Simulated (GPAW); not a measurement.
# Settings that the conductance of a Ag chain with one bond drawn out by 0.6 Å needs

How do the numerical settings move the conductance of a Ag chain with one bond drawn out by 0.6 Å?

Program: GPAW 26.7.0. Level of theory: GPAW LCAO, PAW setups; Landauer transmission from Green's functions with principal layers (ASE), zero bias. Results are calculated unless marked as measured.

**1. The starting structure**

The cell holds 12 atoms: 12 Ag. Cell: a = 9.000 Å, b = 9.000 Å, c = 32.520 Å, α = 90.0°, β = 90.0°, γ = 90.0°. Regions: left lead, 6 atoms (6 Ag); right lead, 6 atoms (6 Ag). Vacuum lies along a and b. The structure is stacked along c, and the current runs across the ab planes.

**2. Base settings**

All settings start at ordinary values; they are then varied in turn, with meshes following the cell where its length changes.

Input file run.py:

```python
import json
import numpy as np
from ase import Atoms
from ase.transport.calculators import TransportCalculator
from gpaw import GPAW, FermiDirac
from gpaw.lcao.tools import get_lcao_hamiltonian
from scipy.linalg import eigh

# The junction with lead layers at both ends, along the third cell vector
device = Atoms(
    ['Ag', 'Ag', 'Ag', 'Ag', 'Ag', 'Ag', 'Ag', 'Ag', 'Ag', 'Ag', 'Ag', 'Ag'],
    positions=[
        [4.50000, 4.50000, 1.33000],
        [4.50000, 4.50000, 3.99000],
        [4.50000, 4.50000, 6.65000],
        [4.50000, 4.50000, 9.31000],
        [4.50000, 4.50000, 11.97000],
        [4.50000, 4.50000, 14.63000],
        [4.50000, 4.50000, 17.89000],
        [4.50000, 4.50000, 20.55000],
        [4.50000, 4.50000, 23.21000],
        [4.50000, 4.50000, 25.87000],
        [4.50000, 4.50000, 28.53000],
        [4.50000, 4.50000, 31.19000]],
    cell=[[9.0, 0.0, 0.0], [0.0, 9.0, 0.0], [0.0, 0.0, 32.52]],
    pbc=True)

# One principal layer of the lead: the first 4 atoms of the device
lead = Atoms(
    ['Ag', 'Ag', 'Ag', 'Ag'],
    positions=[
        [4.50000, 4.50000, 1.33000],
        [4.50000, 4.50000, 3.99000],
        [4.50000, 4.50000, 6.65000],
        [4.50000, 4.50000, 9.31000]],
    cell=[[9.0, 0.0, 0.0], [0.0, 9.0, 0.0], [0.0, 0.0, 10.64]],
    pbc=True)

settings = dict(mode='lcao', basis='dzp', xc='PBE', h=0.2,
                occupations=FermiDirac(0.1), maxiter=250,
                mixer=dict(beta=0.1, nmaxold=8, weight=100.0),
                convergence=dict(density=0.0001))
energies = np.arange(-2, 2 + 1e-9, 0.05)
eta = 0.0001
n1, n2 = 1, 1
# k and -k transmit alike, so half of the mesh across the current serves
mesh = [(i, j) for i in range(n1) for j in range(n2) if (i, j) <= (-i % n1, -j % n2)]
weights = np.array([1 if (i, j) == (-i % n1, -j % n2) else 2 for i, j in mesh]) / (n1 * n2)

# [... helper functions left out ...]
fermi_lead = ground_state(lead, (1, 1, 11), 'lead.txt')
fermi_device = ground_state(device, (1, 1, 3), 'device.txt')
# [... loop over the mesh left out, but for ...]
        # Shift the lead onto the potential of the device's first layer
        shift = ((H[:, 0, 0] - H0[:, 0, 0]) / S0[0, 0]).real.mean()
# [...]
kT = 8.617333e-5 * 300
bias = [0.1, 0.2, 0.5, 1.0, 1.5, 2.0]
# [... integrals and printing left out ...]
```

The run is started by

```bash
OMP_NUM_THREADS=1 OPENBLAS_NUM_THREADS=2 python run.py
```

The program printed:

```text
basis functions: device 324, principal layer 108
Fermi level: lead -3.7843 eV, device -3.7810 eV; lead shifted by 0.0006 eV
largest coupling past the next layer 3.56e-05 eV, largest misfit of the first layer 0.026 eV
  E-E_F (eV)   T (one spin)  channels
    -2.000    8.9749e-01    3.0000
    -1.950    8.6908e-01    3.0000
    -1.900    8.1595e-01    3.0000
    -1.850    7.0854e-01    3.0000
    -1.800    4.7982e-01    3.0000
    -1.750    2.7374e-01    1.0000
    -1.700    2.2935e-01    1.0000
    -1.650    1.5075e-01    1.0000
    -1.600    6.5004e-04    1.0000
    -1.550    4.4391e-08    0.0000
    -1.500    4.4874e-08    0.0000
    -1.450    4.5436e-08    0.0000
    -1.400    4.6089e-08    0.0000
    -1.350    4.6855e-08    0.0000
    -1.300    4.7733e-08    0.0000
    -1.250    4.8617e-08    0.0000
[...]
1.650    9.5144e-01    1.0000
     1.700    9.5292e-01    1.0000
     1.750    9.5438e-01    1.0000
     1.800    9.5589e-01    1.0000
     1.850    9.5739e-01    1.0000
     1.900    9.5892e-01    1.0000
     1.950    9.6048e-01    1.0000
     2.000    9.6208e-01    1.0000
conductance at 300 K: 0.92666 G0 a cell; thermopower -0.07866 uV/K
current from the zero-bias T(E) at 0.1 V: 7.1788 uA
current from the zero-bias T(E) at 0.2 V: 14.352 uA
current from the zero-bias T(E) at 0.5 V: 35.777 uA
current from the zero-bias T(E) at 1.0 V: 70.873 uA
current from the zero-bias T(E) at 1.5 V: 104.7 uA
current from the zero-bias T(E) at 2.0 V: 134.37 uA
```

Run time: 56 s. Hardware: 2 threads of Intel Xeon 6975P-C (Granite Rapids), shared host; peak memory 1.2 GiB.

This step gave:

| Item | Value |
| --- | --- |
| conductance | 0.9267 G₀ |
| largest coupling past the next principal layer | 3.56e-5 eV |
| largest misfit of the first principal layer | 0.02560 eV |
| shift that aligns the lead | 5.95e-4 eV |
| basis functions of the junction | 324 |
| basis functions of a principal layer | 108 |
| transmission at the Fermi level (one spin) | 0.9271 |
| open channels of the lead at the Fermi level (one spin) | 1 |

One spin. Transmission, zone mean against energy, zero at the Fermi level:

```csv
energy (eV),"transmission, zone mean"
-2.00,0.897
-1.90,0.816
-1.80,0.480
-1.70,0.229
-1.55,4.4e-8
-1.45,4.5e-8
-1.35,4.7e-8
-1.25,4.9e-8
-1.15,4.3e-8
-1.05,0.0208
-0.90,0.624
-0.80,0.743
-0.70,0.805
-0.60,0.842
-0.50,0.869
-0.40,0.890
-0.25,0.913
-0.15,0.922
-0.05,0.926
0.00,0.927
0.05,0.927
0.15,0.925
0.25,0.923
0.40,0.919
0.50,0.917
0.60,0.917
0.70,0.918
0.80,0.921
0.90,0.925
1.05,0.930
1.15,0.934
1.25,0.938
1.35,0.942
1.45,0.945
1.55,0.948
1.70,0.953
1.80,0.956
1.90,0.959
2.00,0.962
```

Crossings of the lead's bands, unfolded to its shortest repeat. The open channels, zone mean by energy, zero at the Fermi level:

```csv
energy (eV),"open channels, zone mean"
-2.00,3
-1.90,3
-1.80,3
-1.70,1
-1.55,0
-1.45,0
-1.35,0
-1.25,0
-1.15,0
-1.05,1
-0.90,1
-0.80,1
-0.70,1
-0.60,1
-0.50,1
-0.40,1
-0.25,1
-0.15,1
-0.05,1
0.00,1
0.05,1
0.15,1
0.25,1
0.40,1
0.50,1
0.60,1
0.70,1
0.80,1
0.90,1
1.05,1
1.15,1
1.25,1
1.35,1
1.45,1
1.55,1
1.70,1
1.80,1
1.90,1
2.00,1
```

Not self-consistent under bias; the bias window is split evenly. Table of current through one cell, from the zero-bias transmission by bias:

```csv
bias (V),"current through one cell, from the zero-bias transmission (μA)"
0.100,7.18
0.200,14.4
0.500,35.8
1.000,70.9
1.500,105
2.000,134
```

Couplings past the next layer reach 3.6e-5 eV, small enough to drop; the matrix elements of the cell's first layer differ from the bulk lead's by up to 0.026 eV. That layer keeps its own values in the calculation, and only beyond it is the lead taken as perfect. The Fermi levels of lead and junction count from different zeros of potential, one for each periodic cell; with both set to zero, the small remaining shift is what aligns them. By hand: G = 0.9267 × 77.48 μS = 71.8 μS, a resistance of 13.9 kΩ; at 0.1 V a linear junction would pass 7.18 μA, and the integral over the bias window gives 7.18 μA.

**3. Varying the lead periods between scatterer and principal layer, 8 atoms: buffer = 0**

Lead periods next to the scatterer let its potential die away before the semi-infinite lead is joined.

System of this step: Ag chain with one bond drawn out by 0.6 Å. The cell holds 8 atoms: 8 Ag. Its edges and angles: a = 9.000 Å, b = 9.000 Å, c = 21.880 Å, α = 90.0°, β = 90.0°, γ = 90.0°. Regions: left lead, 4 atoms (4 Ag); right lead, 4 atoms (4 Ag). Vacuum lies along a and b. The structure is stacked along c, and the current runs across the ab planes.

run.py, as its differences from that of step 2:

```diff
@@ -10,3 +10,3 @@
 device = Atoms(
-    ['Ag', 'Ag', 'Ag', 'Ag', 'Ag', 'Ag', 'Ag', 'Ag', 'Ag', 'Ag', 'Ag', 'Ag'],
+    ['Ag', 'Ag', 'Ag', 'Ag', 'Ag', 'Ag', 'Ag', 'Ag'],
     positions=[
@@ -16,11 +16,7 @@
         [4.50000, 4.50000, 9.31000],
-        [4.50000, 4.50000, 11.97000],
-        [4.50000, 4.50000, 14.63000],
+        [4.50000, 4.50000, 12.57000],
+        [4.50000, 4.50000, 15.23000],
         [4.50000, 4.50000, 17.89000],
-        [4.50000, 4.50000, 20.55000],
-        [4.50000, 4.50000, 23.21000],
-        [4.50000, 4.50000, 25.87000],
-        [4.50000, 4.50000, 28.53000],
-        [4.50000, 4.50000, 31.19000]],
-    cell=[[9.0, 0.0, 0.0], [0.0, 9.0, 0.0], [0.0, 0.0, 32.52]],
+        [4.50000, 4.50000, 20.55000]],
+    cell=[[9.0, 0.0, 0.0], [0.0, 9.0, 0.0], [0.0, 0.0, 21.88]],
     pbc=True)
@@ -51,3 +47,3 @@
 fermi_lead = ground_state(lead, (1, 1, 11), 'lead.txt')
-fermi_device = ground_state(device, (1, 1, 3), 'device.txt')
+fermi_device = ground_state(device, (1, 1, 4), 'device.txt')
 # [... loop over the mesh left out, but for ...]
```

The program printed:

```text
basis functions: device 216, principal layer 108
Fermi level: lead -3.7843 eV, device -3.7793 eV; lead shifted by 0.0000 eV
largest coupling past the next layer 3.56e-05 eV, largest misfit of the first layer 0.537 eV
  E-E_F (eV)   T (one spin)  channels
    -2.000    9.0554e-01    3.0000
    -1.950    8.7584e-01    3.0000
    -1.900    8.1864e-01    3.0000
    -1.850    7.0987e-01    3.0000
    -1.800    4.8343e-01    3.0000
    -1.750    2.7256e-01    1.0000
    -1.700    2.2711e-01    1.0000
    -1.650    1.5126e-01    1.0000
    -1.600    1.5057e-05    0.0000
    -1.550    1.1906e-07    0.0000
    -1.500    1.2059e-07    0.0000
    -1.450    1.2258e-07    0.0000
    -1.400    1.2485e-07    0.0000
    -1.350    1.2754e-07    0.0000
    -1.300    1.3072e-07    0.0000
    -1.250    1.3435e-07    0.0000
[...]
1.650    9.4948e-01    1.0000
     1.700    9.5164e-01    1.0000
     1.750    9.5379e-01    1.0000
     1.800    9.5591e-01    1.0000
     1.850    9.5803e-01    1.0000
     1.900    9.6011e-01    1.0000
     1.950    9.6217e-01    1.0000
     2.000    9.6418e-01    1.0000
conductance at 300 K: 0.92601 G0 a cell; thermopower -0.179 uV/K
current from the zero-bias T(E) at 0.1 V: 7.1741 uA
current from the zero-bias T(E) at 0.2 V: 14.344 uA
current from the zero-bias T(E) at 0.5 V: 35.792 uA
current from the zero-bias T(E) at 1.0 V: 71.066 uA
current from the zero-bias T(E) at 1.5 V: 105.04 uA
current from the zero-bias T(E) at 2.0 V: 134.7 uA
```

It took 39 s on 2 threads; peak memory 0.91 GiB.

This step gave:

* conductance: 0.9260 G₀
* largest misfit of the first principal layer: 0.5371 eV
* shift that aligns the lead: 8.37e-6 eV
* basis functions of the junction: 216
* transmission at the Fermi level (one spin): 0.9263

One spin. Transmission, zone mean against energy, zero at the Fermi level:

```csv
energy (eV),"transmission, zone mean"
-2.00,0.906
-1.90,0.819
-1.80,0.483
-1.70,0.227
-1.55,1.2e-7
-1.45,1.2e-7
-1.35,1.3e-7
-1.25,1.3e-7
-1.15,1.3e-7
-1.05,0.0168
-0.90,0.622
-0.80,0.739
-0.70,0.805
-0.60,0.846
-0.50,0.874
-0.40,0.894
-0.25,0.913
-0.15,0.920
-0.05,0.925
0.00,0.926
0.05,0.927
0.15,0.928
0.25,0.927
0.40,0.925
0.50,0.924
0.60,0.923
0.70,0.923
0.80,0.923
0.90,0.924
1.05,0.927
1.15,0.930
1.25,0.933
1.35,0.937
1.45,0.941
1.55,0.945
1.70,0.952
1.80,0.956
1.90,0.960
2.00,0.964
```

Crossings of the lead's bands, unfolded to its shortest repeat. Open channels, zone mean against energy, zero at the Fermi level:

```csv
energy (eV),"open channels, zone mean"
-2.00,3
-1.85,3
-1.70,1
-1.60,0
-1.45,0
-1.30,0
-1.15,0
-1.05,1
-0.90,1
-0.75,1
-0.60,1
-0.50,1
-0.35,1
-0.20,1
-0.05,1
0.00,1
0.05,1
0.20,1
0.35,1
0.50,1
0.60,1
0.75,1
0.90,1
1.05,1
1.15,1
1.30,1
1.45,1
1.60,1
1.70,1
1.85,1
2.00,1
```

Not self-consistent under bias; the bias window is split evenly. Table of current through one cell, from the zero-bias transmission by bias:

```csv
bias (V),"current through one cell, from the zero-bias transmission (μA)"
0.100,7.17
0.200,14.3
0.500,35.8
1.000,71.1
1.500,105
2.000,135
```

The conductance equals that of the base run to 0.2 %. Couplings past the next layer reach 3.6e-5 eV, small enough to drop; the matrix elements of the cell's first layer differ from the bulk lead's by up to 0.54 eV. That layer keeps its own values in the calculation, and only beyond it is the lead taken as perfect.

**4. Varying the lead periods between scatterer and principal layer, 10 atoms: buffer = 1**

System of this step: Ag chain with one bond drawn out by 0.6 Å. The cell holds 10 atoms: 10 Ag. Its edges and angles: a = 9.000 Å, b = 9.000 Å, c = 27.200 Å, α = 90.0°, β = 90.0°, γ = 90.0°. Regions: left lead, 5 atoms (5 Ag); right lead, 5 atoms (5 Ag). Vacuum lies along a and b. The structure is stacked along c, and the current runs across the ab planes.

run.py, as its differences from that of step 3:

```diff
@@ -10,3 +10,3 @@
 device = Atoms(
-    ['Ag', 'Ag', 'Ag', 'Ag', 'Ag', 'Ag', 'Ag', 'Ag'],
+    ['Ag', 'Ag', 'Ag', 'Ag', 'Ag', 'Ag', 'Ag', 'Ag', 'Ag', 'Ag'],
     positions=[
@@ -16,7 +16,9 @@
         [4.50000, 4.50000, 9.31000],
-        [4.50000, 4.50000, 12.57000],
+        [4.50000, 4.50000, 11.97000],
         [4.50000, 4.50000, 15.23000],
         [4.50000, 4.50000, 17.89000],
-        [4.50000, 4.50000, 20.55000]],
-    cell=[[9.0, 0.0, 0.0], [0.0, 9.0, 0.0], [0.0, 0.0, 21.88]],
+        [4.50000, 4.50000, 20.55000],
+        [4.50000, 4.50000, 23.21000],
+        [4.50000, 4.50000, 25.87000]],
+    cell=[[9.0, 0.0, 0.0], [0.0, 9.0, 0.0], [0.0, 0.0, 27.2]],
     pbc=True)
@@ -47,3 +49,3 @@
 fermi_lead = ground_state(lead, (1, 1, 11), 'lead.txt')
-fermi_device = ground_state(device, (1, 1, 4), 'device.txt')
+fermi_device = ground_state(device, (1, 1, 3), 'device.txt')
 # [... loop over the mesh left out, but for ...]
```

The program printed:

```text
basis functions: device 270, principal layer 108
Fermi level: lead -3.7843 eV, device -3.7777 eV; lead shifted by -0.0037 eV
largest coupling past the next layer 3.56e-05 eV, largest misfit of the first layer 0.101 eV
  E-E_F (eV)   T (one spin)  channels
    -2.000    9.0610e-01    3.0000
    -1.950    8.6656e-01    3.0000
    -1.900    8.0454e-01    3.0000
    -1.850    7.0188e-01    3.0000
    -1.800    4.7750e-01    3.0000
    -1.750    2.6697e-01    1.0000
    -1.700    2.2368e-01    1.0000
    -1.650    1.5180e-01    1.0000
    -1.600    4.2935e-07    0.0000
    -1.550    5.3691e-08    0.0000
    -1.500    5.4444e-08    0.0000
    -1.450    5.5239e-08    0.0000
    -1.400    5.6115e-08    0.0000
    -1.350    5.7106e-08    0.0000
    -1.300    5.8195e-08    0.0000
    -1.250    5.9163e-08    0.0000
[...]
1.650    9.5240e-01    1.0000
     1.700    9.5423e-01    1.0000
     1.750    9.5597e-01    1.0000
     1.800    9.5778e-01    1.0000
     1.850    9.5946e-01    1.0000
     1.900    9.6111e-01    1.0000
     1.950    9.6273e-01    1.0000
     2.000    9.6433e-01    1.0000
conductance at 300 K: 0.92626 G0 a cell; thermopower -0.1169 uV/K
current from the zero-bias T(E) at 0.1 V: 7.1759 uA
current from the zero-bias T(E) at 0.2 V: 14.347 uA
current from the zero-bias T(E) at 0.5 V: 35.783 uA
current from the zero-bias T(E) at 1.0 V: 70.96 uA
current from the zero-bias T(E) at 1.5 V: 104.81 uA
current from the zero-bias T(E) at 2.0 V: 134.48 uA
```

Wall time 45 s (2 threads); peak memory 1.1 GiB.

Numbers from this step:

```yaml
conductance: 0.9263 G₀
largest_misfit_of_the_first_principal_layer: 0.1015 eV
shift_that_aligns_the_lead: -0.003655 eV
basis_functions_of_the_junction: 270
transmission_at_the_fermi_level_one_spin: 0.9266
```

One spin. Table of transmission, zone mean by energy, zero at the Fermi level:

```csv
energy (eV),"transmission, zone mean"
-2.00,0.906
-1.90,0.805
-1.80,0.478
-1.70,0.224
-1.55,5.4e-8
-1.45,5.5e-8
-1.35,5.7e-8
-1.25,5.9e-8
-1.15,5.0e-8
-1.05,0.00785
-0.90,0.629
-0.80,0.740
-0.70,0.802
-0.60,0.842
-0.50,0.871
-0.40,0.892
-0.25,0.913
-0.15,0.921
-0.05,0.926
0.00,0.927
0.05,0.927
0.15,0.926
0.25,0.924
0.40,0.921
0.50,0.920
0.60,0.919
0.70,0.919
0.80,0.921
0.90,0.923
1.05,0.928
1.15,0.932
1.25,0.936
1.35,0.940
1.45,0.945
1.55,0.949
1.70,0.954
1.80,0.958
1.90,0.961
2.00,0.964
```

Crossings of the lead's bands, unfolded to its shortest repeat. Open channels, zone mean against energy, zero at the Fermi level:

energy (eV), open channels, zone mean and a bar:
```
   -2.000       3.00 ##############################
   -1.800       3.00 ##############################
   -1.600       0.00 
   -1.400       0.00 
   -1.200       0.00 
   -1.000       1.00 ##########
   -0.800       1.00 ##########
   -0.600       1.00 ##########
   -0.400       1.00 ##########
   -0.200       1.00 ##########
    0.000       1.00 ##########
    0.200       1.00 ##########
    0.400       1.00 ##########
    0.600       1.00 ##########
    0.800       1.00 ##########
    1.000       1.00 ##########
    1.200       1.00 ##########
    1.400       1.00 ##########
    1.600       1.00 ##########
    1.800       1.00 ##########
    2.000       1.00 ##########
```

Not self-consistent under bias; the bias window is split evenly. Table of current through one cell, from the zero-bias transmission by bias:

```csv
bias (V),"current through one cell, from the zero-bias transmission (μA)"
0.100,7.18
0.200,14.3
0.500,35.8
1.000,71.0
1.500,105
2.000,134
```

The conductance equals that of the base run to 0.2 %. Couplings past the next layer reach 3.6e-5 eV, small enough to drop; the matrix elements of the cell's first layer differ from the bulk lead's by up to 0.10 eV. That layer keeps its own values in the calculation, and only beyond it is the lead taken as perfect.

(Continued in part 2 of 4.)

[Logs are printed without paths, hosts, clocks, repeated set-up lines and the standing remarks that a program may print on its own settings, such as how far it seeks lower states.]

[Hosts, paths, dates, database ids (printed as entryN), source tags and the programs' standing remarks are cut or masked in the printed files.]
